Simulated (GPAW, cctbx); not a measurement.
# How far are the atoms of HPbBr from free atoms?

Aim: compute the bonding part of the density of HPbBr, find which reflections carry it, and see how it biases an ordinary refinement.

The start was made by putting kin elements into a known structure type; the compound need not exist, or be stable, in this form. All numbers below are calculated.

## Step 1: Relax the structure

The density hangs on the geometry, so cell and atoms are relaxed first, with the symmetry held. The cutoff is set higher than for the density because stress converges slowly with plane waves.

Settings: GPAW 26.7.0, PBE, 670 eV, 5×5×2 k-points (along the axes of the calculation cell), Fermi–Dirac width 0.05 eV, BFGS to 0.03 eV/Å.

```text
cell
1.0
     3.759000000    0.000000000    0.000000000
    -1.879500000    3.255389493    0.000000000
     0.000000000    0.000000000   11.102000000
Pb Br H
2 2 2
Direct
0.666666667 0.333333333 0.349100000
0.333333333 0.666666667 0.650900000
0.666666667 0.333333333 0.823700000
0.333333333 0.666666667 0.176300000
0.666666667 0.333333333 0.558900000
0.333333333 0.666666667 0.441100000
```

```console
$ OMP_NUM_THREADS=1 mpirun -n 4 gpaw python run.py > gpaw.log
```

```text
BFGS:    0      -17.545343        1.340719
BFGS:    1      -17.646491        1.120233
BFGS:    2      -17.872918        0.455489
BFGS:    3      -17.897691        0.589313
...
BFGS:   18      -18.082554        0.050888
BFGS:   19      -18.083280        0.032409
BFGS:   20      -18.083465        0.011780
cell  3.9905 3.9905 11.4936  90.00 90.00 120.00
volume 158.503 A^3, largest force 0.011 eV/A, largest stress 0.03 GPa
```

The cell moved far, while the k-mesh and basis were chosen for the start, so the final shape may be somewhat biased.

After 20 steps the volume has changed by +16.7 % and the energy by -0.538 eV; the largest stress left is 0.03 GPa. It took 2.2 min on 4 cores of AMD EPYC 9R14 (Zen 4) (shared host), peak memory 1.3 GiB.

Relaxed structure: P-3m1 (no. 164), a = 3.9905 Å, b = 3.9905 Å, c = 11.4936 Å, α = 90.00°, β = 90.00°, γ = 120.00°.

| atom | mult. | x | y | z |
| --- | --- | --- | --- | --- |
| Pb1 | 2 | 2/3 | 1/3 | 0.3438 |
| Br1 | 2 | 2/3 | 1/3 | 0.8320 |
| H1 | 2 | 2/3 | 1/3 | 0.5686 |

## Step 2: Density and charge transfer

X-rays see the whole electron density, so the PAW density is rebuilt with its core regions. Subtracting spherical free atoms from the same code cancels the cores and leaves the deformation density Δρ, the part due to bonding.

Settings: PBE, 550 eV, 6×6×2 k-points (along the axes of the calculation cell), Fermi–Dirac width 0.05 eV; primitive cell of 6 atoms.

```console
$ OMP_NUM_THREADS=1 mpirun -n 4 gpaw python run.py > gpaw.log
```

```text
|iter:   1|       0s |  -19.305574 | -0.07 |       |
|iter:   2|       1s |  -19.061346 | -1.81 | -1.16 |
|iter:   3|       1s |  -18.296584 | -1.13 | -1.21 |
...
|iter:   9|       5s |  -18.086258c| -6.70 | -3.85 |
|iter:  10|       5s |  -18.086257c| -7.30 | -4.23c|
|iter:  11|       5s |  -18.086258c| -7.79c| -4.95c|
```

```text
grid (48, 48, 126)  electrons 236.000  moved by bonding 0.995 e
deformation density beyond 0.5 A of the nuclei: max 0.096, min -0.044 e/A^3
atom        x       y       z   Voronoi charge  moment
Pb1    0.6667  0.3333  0.3438      0.319       0.00
Pb2    0.3333  0.6667  0.6562      0.319       0.00
Br3    0.6667  0.3333  0.8320     -0.174       0.00
Br4    0.3333  0.6667  0.1680     -0.174       0.00
H 5    0.6667  0.3333  0.5686     -0.144       0.00
H 6    0.3333  0.6667  0.4314     -0.144       0.00
mean inner potential of superposed free atoms 12.613 V
total magnetic moment 0.000 muB
```

Deformation density in a plane through the shortest contact of the Pb atom at the origin, in 0.01 e/Å³ (clipped at ±99); x from -1.6 to 4.1 Å, y from 2.4 down to -2.4 Å:

```text
  3   8   .   .   7   2   0  -1  -1  -1  -1  -1   0   2   7   .
  1   5  11  11   5   1  -1  -1  -1  -1  -1  -1   0   2   7   .
  0   2   3   4   2   0  -1  -2  -1  -1  -1  -1   0   1   3   5
 -1  -1   0   0  -1  -2  -2  -2  -1   0   0   0   0   0   1   1
 -2  -2  -2  -3  -1  -1  -2  -2  -1   1   3   3   2   0   0  -1
 -2  -3  -2   2   .  -1   1  -2   1   4   9   .   6   2   0  -1
 -2  -3   0  -3   .   .   1  -2   1   6   .   .  10   3   0  -1
 -1  -2  -3   3   .  -1  -1  -2   0   4  10   .   7   2   0  -1
  1   0  -2  -3   0  -1  -3  -2  -1   1   3   4   3   0  -1  -2
  3   3   1  -1  -2  -3  -3  -2  -1  -1   0   0  -1  -1  -2  -2
  4   5   4   1  -1  -2  -2  -2  -2  -2  -2  -3  -2  -1  -2  -2
 -2   2   4   2   0  -1  -1  -1  -2  -3  -3   2   2  -1   3  -2
  .   0   3   2   0  -1  -1  -1  -2  -3  -2   2   .   .   2  -3
```

Atoms in or within 0.15 Å of the plane: Pb (3.2, -2.4), Pb (0.0, 0.0), H (2.5, 0.0), H (-0.7, 2.4) Å. Dots mark points within about 0.45 Å of a nucleus; large values next to them are atomic features.

Br gains most (-0.17 e) and Pb loses most (+0.32 e); Br is the most electronegative element, but the order of the others doesn't follow electronegativity. Such charges fall far short of formal ones, since overlapping free atoms already put density on their neighbours. Along the shortest contact from the Pb atom at the map's origin, Pb–H at 2.51 Å, Δρ is 0.00 e/Å³ at the midpoint; the highest value on the line, +0.10, lies at the edge of the range, 0.5 Å from H, and is an atomic rather than a bond feature: little piles up between the atoms. At the midpoints of other shortest contacts it is 0.00 (H–H, 2.79 Å), +0.01 (Br–H, 3.03 Å) and +0.02 (Pb–Br, 3.06 Å) e/Å³. Point values carry grid noise of about 0.01 e/Å³. The run needed 11 iterations, 12 s.

## Step 3: From the density to structure factors

The Fourier components of Δρ, added to those of the free atoms, give the static X-ray structure factors; the Mott–Bethe relation turns them into the Fourier components V of the potential that fast electrons feel.

```text
static structure factors of the conventional cell: F in electrons, V (Mott-Bethe) in volts
   h  k  l      d  |F| table  |F| free   |F| DFT   change   |V| free  |V| DFT  change %
   0  0  1 11.4936    57.924    57.850    57.770   -0.080     2.515    2.821     12.2
   0  0  2  5.7468    92.778    92.789    92.670   -0.119     4.324    4.437      2.6
   0  0  3  3.8312    85.045    84.969    84.462   -0.507     2.251    2.467      9.6
   1  0  0  3.4559   105.158   104.999   105.391    0.392     4.490    4.355     -3.0
   1  0  1  3.3095    86.840    86.693    86.533   -0.159     2.261    2.311      2.2
   1  0 -1  3.3095    33.363    33.495    32.889   -0.606     0.579    0.771     33.2
   1  0  2  2.9616   115.789   115.837   115.669   -0.167     4.425    4.468      1.0
   1  0 -2  2.9616   200.005   200.200   199.932   -0.268     7.711    7.779      0.9
   0  0  4  2.8734   128.995   128.918   128.788   -0.130     4.903    4.934      0.6
   1  0  3  2.5661    16.399    16.178    16.346    0.168     0.225    0.193    -14.2
   1  0 -3  2.5661    64.530    64.721    64.558   -0.163     1.560    1.591      2.0
   0  0  5  2.2987     3.243     3.129     3.453    0.325     0.594    0.545     -8.3
   1  0  4  2.2094   184.258   184.008   184.327    0.319     6.514    6.469     -0.7
   1  0 -4  2.2094    63.541    63.346    63.581    0.235     2.450    2.417     -1.4
```

The largest X-ray change is -0.61 e on 1 0 -1, 1.8 % of |F|. For electrons V goes as (Z − F)/g², so a change of F counts against Z − F, which is small at low angle and wherever the atoms' terms cancel: |V| of 1 0 -1 moves by +33.2 % (0.58 to 0.77 V) against -1.8 % in |F|. The last three rows still change by up to 0.33 e; the table stops while the angles are still low. The tabulated Hartree–Fock atoms differ from the free DFT atoms by up to 0.25 e, so the choice of reference atom matters too.

## Step 4: Which functional?

The same geometry is run with other functionals, to see whether the bonding signal is larger than the spread between approximations. Free atoms are LDA for LDA and PBE otherwise. Any other changed setting is in the row's label.

| run | ΔF 1 0 -1 (e) | ΔF 003 (e) | ΔF 100 (e) | q(Br) (e) | moved (e) | time |
| --- | --- | --- | --- | --- | --- | --- |
| PBE | -0.606 | -0.507 | +0.392 | -0.174 | 0.995 | 12 s |
| LDA | -0.551 | -0.465 | +0.339 | -0.163 | 0.898 | 13 s |
| RPBE | -0.646 | -0.534 | +0.433 | -0.183 | 1.104 | 16 s |

At the base's settings ΔF(1 0 -1) spans -0.646 to -0.551 e, a spread of 16 % of the PBE value; over the three listed reflections the spread is at most 24 %, so sign and size hold across the functionals. Times are from shared hosts.

## Step 5: Refining ordinary atoms against data with bonding

Routine crystallography fits spherical atoms. To see the bias, intensities are simulated from tabulated atoms plus the DFT change ΔF, so that bonding alone can misfit (7244 reflections of the full sphere, merged to the counts below, to 0.45 Å, 1 % proportional noise plus counting noise, assumed isotropic U as listed, Δρ smeared by the mean U) and refined with cctbx over different ranges.

```
                    range  data      R1  GooF  U Pb1 (true 0.0032)  U Br1 (true 0.0045)  U H1 (true 0.0144)  largest shift (Å)  Δρ max, min (e/Å³)
                 all data   767  0.0033  0.95               0.0032               0.0045              0.0070             0.0005         0.42, -0.50
 low resolution, d > 0.84   144  0.0031  1.08               0.0033               0.0046              0.0049             0.0153         0.17, -0.20
     high order, d < 0.75   576  0.0035  0.92               0.0032               0.0045              0.0062             0.0486         0.34, -0.41
occupancies free, d > 0.7   232  0.0030  1.05               0.0032               0.0045              0.0051             0.0075         0.25, -0.27
```

With all data GooF is 0.95, so at this noise the bonding hardly shows; the top residual peak lies 0.60 Å from H and 2.34 Å from Pb. No U is off by more than 3 s.u. at low resolution. With Pb1 held at 1 and the scale free, the other occupancies refine to Br1 0.999(0.001) and H1 1.020(0.084), within three s.u. of full.

## Step 6: Answer

Bonding moves 0.99 e in the primitive cell of HPbBr and changes the structure factors of the conventional cell in the table above by at most 0.61 e (1 0 -1, 1.8 %). The shortest bond, Pb–H, has Δρ = 0.00 e/Å³ at its midpoint. At the base's settings ΔF(1 0 -1) spans -0.646 to -0.551 e, a spread of 16 % of the PBE value; over the three listed reflections the spread is at most 24 %, so sign and size hold across the functionals. With all data GooF is 0.95, so at this noise the bonding hardly shows. Limits: static density, frozen cores, no spin–orbit coupling.

[Outputs are excerpts: Python notices, other lines and further rows are left out; steps that failed or that the build refused (PBEsol, TPSS) are not shown.]

[Logs are printed without paths, hosts, clocks, repeated set-up lines and the standing remarks that a program may print on its own settings, such as how far it seeks lower states.]
